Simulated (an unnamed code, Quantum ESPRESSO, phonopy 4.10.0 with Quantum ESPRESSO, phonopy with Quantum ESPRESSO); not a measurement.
# SnO2 (P-6m2): what a setting does to phonons from forces, part 2 of 3

Aim: how the phonons of SnO2 (P-6m2) from displaced cells move with one setting, and at what cost.

Quantum ESPRESSO 7.5; DFT LDA, plane waves, GBRV ultrasoft pseudopotentials (first level; the others are named where they enter).

So far, highest optical zone-centre mode (no LO-TO term) (cm⁻¹): step 5 (force constants by phonopy, shift 0.02 Å) 646; step 7 (displacement 0.001 Å) 646.

**10. From forces to phonons, shift 0.005 Å**

The input, phonons.py:

```python
import numpy as np
import phonopy

ph = phonopy.load('phonopy_disp.yaml', produce_fc=False, is_nac=False)
f = np.load('forces.npy')
ph.forces = f - f.mean(axis=1, keepdims=True)
ph.produce_force_constants()
ph.symmetrize_force_constants()
ph.run_qpoints([[0, 0, 0]])
print('THz', np.round(ph.qpoints.frequencies[0], 3))
ph.set_irreps([0, 0, 0], degeneracy_tolerance=0.05)
ph.show_irreps()
```

Run with:

```bash
$ python phonons.py
```

What it wrote:

```text
THz [ 0.     0.     0.     2.323  2.323 10.732 10.732 16.158 19.382]

-------------------------------
  Irreducible representations
-------------------------------
q-point: [0. 0. 0.]
Point group: -6m2
Point group at q-point: -6m2

Original rotation matrices:

     1         2         3         4         5         6
 --------  --------  --------  --------  --------  --------
  1  0  0  -1  1  0   0 -1  0   1  0  0  -1  1  0   0 -1  0
  0  1  0  -1  0  0   1 -1  0   0  1  0  -1  0  0   1 -1  0
  0  0  1   0  0 -1   0  0  1   0  0 -1   0  0  1   0  0 -1

     7         8         9        10        11        12
 --------  --------  --------  --------  --------  --------
[...]
Transformation matrix:

 1.000  0.000  0.000
 0.000  1.000  0.000
 0.000  0.000  1.000

Rotation matrices after transformation matrix:

     E        S3        C3        sgh       C3        S3
 --------  --------  --------  --------  --------  --------
[...]
C'2       sgv       C'2       sgv       C'2       sgv
 --------  --------  --------  --------  --------  --------
[...]
-1  0  0   1 -1  0   0  1  0  -1  0  0   1 -1  0   0  1  0
  0  0 -1   0  0  1   0  0 -1   0  0  1   0  0 -1   0  0  1

Character table:

  1 (   0.000): Not found. Try adjusting tolerance value in IRREPS.
    ( 3,   0.0) ( 2, 180.0) ( 0,   0.0) ( 1,   0.0) ( 0,   0.0) ( 2, 180.0)
    ( 1, 180.0) ( 1,   0.0) ( 1, 180.0) ( 1,   0.0) ( 1, 180.0) ( 1,   0.0)

  4 (   2.323): E''
    ( 2,   0.0) ( 1,   0.0) ( 1, 180.0) ( 2, 180.0) ( 1, 180.0) ( 1,   0.0)
[...]
6 (  10.732): E'
[...]
8 (  16.158): A2''
[...]
9 (  19.382): A1'
    ( 1,   0.0) ( 1,   0.0) ( 1,   0.0) ( 1,   0.0) ( 1,   0.0) ( 1,   0.0)
    ( 1,   0.0) ( 1,   0.0) ( 1,   0.0) ( 1,   0.0) ( 1,   0.0) ( 1,   0.0)
```

The highest optical mode goes from 646.4 cm⁻¹ in the first run to 646.5 cm⁻¹ in the same cell.

**11. The two compared: Quantum ESPRESSO LDA GBRV ultrasoft 45 (own cell), shift 0.02 A and Quantum ESPRESSO LDA GBRV ultrasoft 45, shift 0.005 A**

Modes are paired by rank here, not by symmetry.

Numbers from this step:

```
root-mean-square difference : 0.74 cm⁻¹
largest difference          : 1.47 cm⁻¹
```

Mode numbers are those of the first run; the acoustic modes at Γ are left out. Frequencies side by side, by row:

```
q (reciprocal lattice)  mode  Quantum ESPRESSO LDA GBRV ultrasoft 45 (own cell), shift 0.02 A (cm⁻¹)  Quantum ESPRESSO LDA GBRV ultrasoft 45, shift 0.005 A (cm⁻¹)
                 0 0 0     4                                                                   78.21                                                         77.47
                 0 0 0     5                                                                   78.21                                                         77.47
                 0 0 0     6                                                                   358.1                                                           358
                 0 0 0     7                                                                   358.1                                                           358
                 0 0 0     8                                                                   537.5                                                           539
                 0 0 0     9                                                                   646.4                                                         646.5
```

The largest difference on the solved modes is 1.47 cm⁻¹, 0.23 % of the first level's highest frequency.

**12. Displaced cells, shift 0.05 Å**

The input, forces.py:

```python
import os
import numpy as np
from ase.io import read, write
from ase.calculators.espresso import Espresso, EspressoProfile
from glob import glob

def calculator(label):
    return Espresso(profile=EspressoProfile(command='mpirun -n 4 pw.x -nk 4', pseudo_dir=os.path.abspath('pseudo')), directory=label,
                    pseudopotentials={'Sn': 'Sn.upf', 'O': 'O.upf'}, kpts=(15, 15, 1),
                    input_data=dict(ecutwfc=45.0, ecutrho=270.0, occupations='smearing', smearing='fd', degauss=0.00735, conv_thr=1e-10,
                                    mixing_beta=0.7, electron_maxstep=200, tprnfor=True, tstress=False, disk_io='none'))

forces = []
for name in sorted(glob('POSCAR-*')):
    atoms = read(name, format='vasp')
    atoms.calc = calculator(name.replace('POSCAR', 'disp'))
    forces.append(atoms.get_forces())
    print(name, 'energy', round(atoms.get_potential_energy(), 6), 'eV  largest force', round(float(abs(forces[-1]).max()), 5), 'eV/A', flush=True)
np.save('forces.npy', np.array(forces))
```

The input, POSCAR:

```
Sn O 
 1.0000000000000000
     3.0424375205384169    0.0000000000000000    0.0000000000000000
    -1.5212187852692083    2.6348281677794523    0.0000000000000000
     0.0000000000000000    0.0000000000000000   20.0000000000000000
 Sn  O  
   1   2
Direct
  0.3333333333333334  0.6666666666666666  0.5000000000000000
  0.6666666666666666  0.3333333333333334  0.5605088000000000
  0.6666666666666666  0.3333333333333334  0.4394912000000001
```

The input, displace.py:

```python
import phonopy
from phonopy.interface.calculator import read_crystal_structure, write_supercells_with_displacements

cell, info = read_crystal_structure('POSCAR', interface_mode='vasp')
ph = phonopy.Phonopy(cell, supercell_matrix=[1, 1, 1], primitive_matrix='P')
ph.generate_displacements(distance=0.05, is_diagonal=False)
write_supercells_with_displacements('vasp', ph.supercell, ph.supercells_with_displacements)
ph.save('phonopy_disp.yaml')
print(len(ph.supercells_with_displacements), 'displaced supercells of', len(ph.supercell), 'atoms')
```

Run with:

```bash
$ python displace.py
$ python forces.py
```

What it wrote:

```text
POSCAR-001 energy -3039.382263 eV  largest force 0.59546 eV/A
POSCAR-002 energy -3039.363633 eV  largest force 1.33832 eV/A
POSCAR-003 energy -3039.393211 eV  largest force 0.29774 eV/A
POSCAR-004 energy -3039.374376 eV  largest force 0.90355 eV/A
POSCAR-005 energy -3039.37253 eV  largest force 0.99399 eV/A
```

The largest force components lie between 0.30 and 1.3 eV/Å.

**13. From forces to phonons, shift 0.05 Å**

phonons.py is that of step 10.

Run with:

```bash
$ python phonons.py
```

What it wrote:

```text
THz [-0.    -0.     0.     2.431  2.431 10.746 10.746 16.107 19.379]

-------------------------------
  Irreducible representations
-------------------------------
q-point: [0. 0. 0.]
Point group: -6m2
Point group at q-point: -6m2

Original rotation matrices:

     1         2         3         4         5         6
 --------  --------  --------  --------  --------  --------
  1  0  0  -1  1  0   0 -1  0   1  0  0  -1  1  0   0 -1  0
  0  1  0  -1  0  0   1 -1  0   0  1  0  -1  0  0   1 -1  0
  0  0  1   0  0 -1   0  0  1   0  0 -1   0  0  1   0  0 -1

     7         8         9        10        11        12
 --------  --------  --------  --------  --------  --------
[...]
Transformation matrix:

 1.000  0.000  0.000
 0.000  1.000  0.000
 0.000  0.000  1.000

Rotation matrices after transformation matrix:

     E        S3        C3        sgh       C3        S3
 --------  --------  --------  --------  --------  --------
[...]
C'2       sgv       C'2       sgv       C'2       sgv
 --------  --------  --------  --------  --------  --------
[...]
-1  0  0   1 -1  0   0  1  0  -1  0  0   1 -1  0   0  1  0
  0  0 -1   0  0  1   0  0 -1   0  0  1   0  0 -1   0  0  1

Character table:

  1 (  -0.000): Not found. Try adjusting tolerance value in IRREPS.
    ( 3,   0.0) ( 2, 180.0) ( 0,   0.0) ( 1,   0.0) ( 0,   0.0) ( 2, 180.0)
    ( 1, 180.0) ( 1,   0.0) ( 1, 180.0) ( 1,   0.0) ( 1, 180.0) ( 1,   0.0)

  4 (   2.431): E''
    ( 2,   0.0) ( 1,   0.0) ( 1, 180.0) ( 2, 180.0) ( 1, 180.0) ( 1,   0.0)
[...]
6 (  10.746): E'
[...]
8 (  16.107): A2''
[...]
9 (  19.379): A1'
    ( 1,   0.0) ( 1,   0.0) ( 1,   0.0) ( 1,   0.0) ( 1,   0.0) ( 1,   0.0)
    ( 1,   0.0) ( 1,   0.0) ( 1,   0.0) ( 1,   0.0) ( 1,   0.0) ( 1,   0.0)
```

The highest optical mode goes from 646.4 cm⁻¹ in the first run to 646.4 cm⁻¹ in the same cell.

**14. Side by side: Quantum ESPRESSO LDA GBRV ultrasoft 45 (own cell), shift 0.02 A and Quantum ESPRESSO LDA GBRV ultrasoft 45, shift 0.05 A**

Modes are paired by rank here, not by symmetry.

Worked out from the results:

- root-mean-square difference: 1.67 cm⁻¹
- largest difference: 2.87 cm⁻¹

Mode numbers are those of the first run; the acoustic modes at Γ are left out. Frequencies side by side, by row:

```
q (reciprocal lattice)  mode  Quantum ESPRESSO LDA GBRV ultrasoft 45 (own cell), shift 0.02 A (cm⁻¹)  Quantum ESPRESSO LDA GBRV ultrasoft 45, shift 0.05 A (cm⁻¹)
                 0 0 0     4                                                                   78.21                                                        81.08
                 0 0 0     5                                                                   78.21                                                        81.08
                 0 0 0     6                                                                   358.1                                                        358.4
                 0 0 0     7                                                                   358.1                                                        358.4
                 0 0 0     8                                                                   537.5                                                        537.3
                 0 0 0     9                                                                   646.4                                                        646.4
```

The largest difference on the solved modes is 2.9 cm⁻¹, 0.44 % of the first level's highest frequency.

**15. Forces on displaced atoms, shift 0.1 Å**

forces.py is that of step 12.

POSCAR is that of step 12.

displace.py, as its differences from that of step 12:

```diff
@@ -5,3 +5,3 @@
 ph = phonopy.Phonopy(cell, supercell_matrix=[1, 1, 1], primitive_matrix='P')
-ph.generate_displacements(distance=0.05, is_diagonal=False)
+ph.generate_displacements(distance=0.1, is_diagonal=False)
 write_supercells_with_displacements('vasp', ph.supercell, ph.supercells_with_displacements)
```

Run with:

```bash
$ python displace.py
$ python forces.py
```

What it wrote:

```text
POSCAR-001 energy -3039.337466 eV  largest force 1.19928 eV/A
POSCAR-002 energy -3039.263461 eV  largest force 2.66709 eV/A
POSCAR-003 energy -3039.381173 eV  largest force 0.59989 eV/A
POSCAR-004 energy -3039.308214 eV  largest force 1.72793 eV/A
POSCAR-005 energy -3039.296474 eV  largest force 2.05825 eV/A
```

The largest force components lie between 0.60 and 2.7 eV/Å.

**16. Force constants by phonopy, shift 0.1 Å**

phonons.py is that of step 13.

Run with:

```bash
$ python phonons.py
```

What it wrote:

```text
THz [-0.    -0.     0.     2.73   2.73  10.784 10.784 16.072 19.376]

-------------------------------
  Irreducible representations
-------------------------------
q-point: [0. 0. 0.]
Point group: -6m2
Point group at q-point: -6m2

Original rotation matrices:

     1         2         3         4         5         6
 --------  --------  --------  --------  --------  --------
  1  0  0  -1  1  0   0 -1  0   1  0  0  -1  1  0   0 -1  0
  0  1  0  -1  0  0   1 -1  0   0  1  0  -1  0  0   1 -1  0
  0  0  1   0  0 -1   0  0  1   0  0 -1   0  0  1   0  0 -1

     7         8         9        10        11        12
 --------  --------  --------  --------  --------  --------
[...]
Transformation matrix:

 1.000  0.000  0.000
 0.000  1.000  0.000
 0.000  0.000  1.000

Rotation matrices after transformation matrix:

     E        S3        C3        sgh       C3        S3
 --------  --------  --------  --------  --------  --------
[...]
C'2       sgv       C'2       sgv       C'2       sgv
 --------  --------  --------  --------  --------  --------
[...]
-1  0  0   1 -1  0   0  1  0  -1  0  0   1 -1  0   0  1  0
  0  0 -1   0  0  1   0  0 -1   0  0  1   0  0 -1   0  0  1

Character table:

  1 (  -0.000): Not found. Try adjusting tolerance value in IRREPS.
    ( 3,   0.0) ( 2, 180.0) ( 0,   0.0) ( 1,   0.0) ( 0,   0.0) ( 2, 180.0)
    ( 1, 180.0) ( 1,   0.0) ( 1, 180.0) ( 1,   0.0) ( 1, 180.0) ( 1,   0.0)

  4 (   2.730): E''
    ( 2,   0.0) ( 1,   0.0) ( 1, 180.0) ( 2, 180.0) ( 1, 180.0) ( 1,   0.0)
[...]
6 (  10.784): E'
[...]
8 (  16.072): A2''
[...]
9 (  19.376): A1'
    ( 1,   0.0) ( 1,   0.0) ( 1,   0.0) ( 1,   0.0) ( 1,   0.0) ( 1,   0.0)
    ( 1,   0.0) ( 1,   0.0) ( 1,   0.0) ( 1,   0.0) ( 1,   0.0) ( 1,   0.0)
```

The highest optical mode goes from 646.4 cm⁻¹ in the first run to 646.3 cm⁻¹ in the same cell.

**17. The two compared: Quantum ESPRESSO LDA GBRV ultrasoft 45 (own cell), shift 0.02 A and Quantum ESPRESSO LDA GBRV ultrasoft 45, shift 0.1 A**

Modes are paired by rank here, not by symmetry.

Numbers from this step:

| Property | Result |
| --- | --- |
| root-mean-square difference | 7.49 cm⁻¹ |
| largest difference | 12.84 cm⁻¹ |

Mode numbers are those of the first run; the acoustic modes at Γ are left out. Frequencies side by side, by row:

```
q (reciprocal lattice)  mode  Quantum ESPRESSO LDA GBRV ultrasoft 45 (own cell), shift 0.02 A (cm⁻¹)  Quantum ESPRESSO LDA GBRV ultrasoft 45, shift 0.1 A (cm⁻¹)
                 0 0 0     4                                                                   78.21                                                       91.05
                 0 0 0     5                                                                   78.21                                                       91.05
                 0 0 0     6                                                                   358.1                                                       359.7
                 0 0 0     7                                                                   358.1                                                       359.7
                 0 0 0     8                                                                   537.5                                                       536.1
                 0 0 0     9                                                                   646.4                                                       646.3
```

The largest difference on the solved modes is 12.8 cm⁻¹, 2.0 % of the first level's highest frequency, between 78 and 91 cm⁻¹ as paired by rank.

**18. Forces on displaced atoms, shift 0.2 Å**

forces.py is that of step 15.

POSCAR is that of step 15.

displace.py, as its differences from that of step 15:

```diff
@@ -5,3 +5,3 @@
 ph = phonopy.Phonopy(cell, supercell_matrix=[1, 1, 1], primitive_matrix='P')
-ph.generate_displacements(distance=0.1, is_diagonal=False)
+ph.generate_displacements(distance=0.2, is_diagonal=False)
 write_supercells_with_displacements('vasp', ph.supercell, ph.supercells_with_displacements)
```

Run with:

```bash
$ python displace.py
$ python forces.py
```

What it wrote:

```text
POSCAR-001 energy -3039.155078 eV  largest force 2.46486 eV/A
POSCAR-002 energy -3038.86593 eV  largest force 5.26086 eV/A
POSCAR-003 energy -3039.330383 eV  largest force 1.23438 eV/A
POSCAR-004 energy -3039.06308 eV  largest force 3.11766 eV/A
POSCAR-005 energy -3038.976415 eV  largest force 4.38203 eV/A
```

The largest force components lie between 1.2 and 5.3 eV/Å.

[end of part 2 of 3]

[Host names and launcher messages were left out of these logs when they were recorded.]

[Logs are printed without paths, hosts, clocks, repeated set-up lines and the standing remarks that a program may print on its own settings, such as how far it seeks lower states.]

[Hosts, paths, dates, database ids (printed as entryN), source tags and the programs' standing remarks are cut or masked in the printed files.]
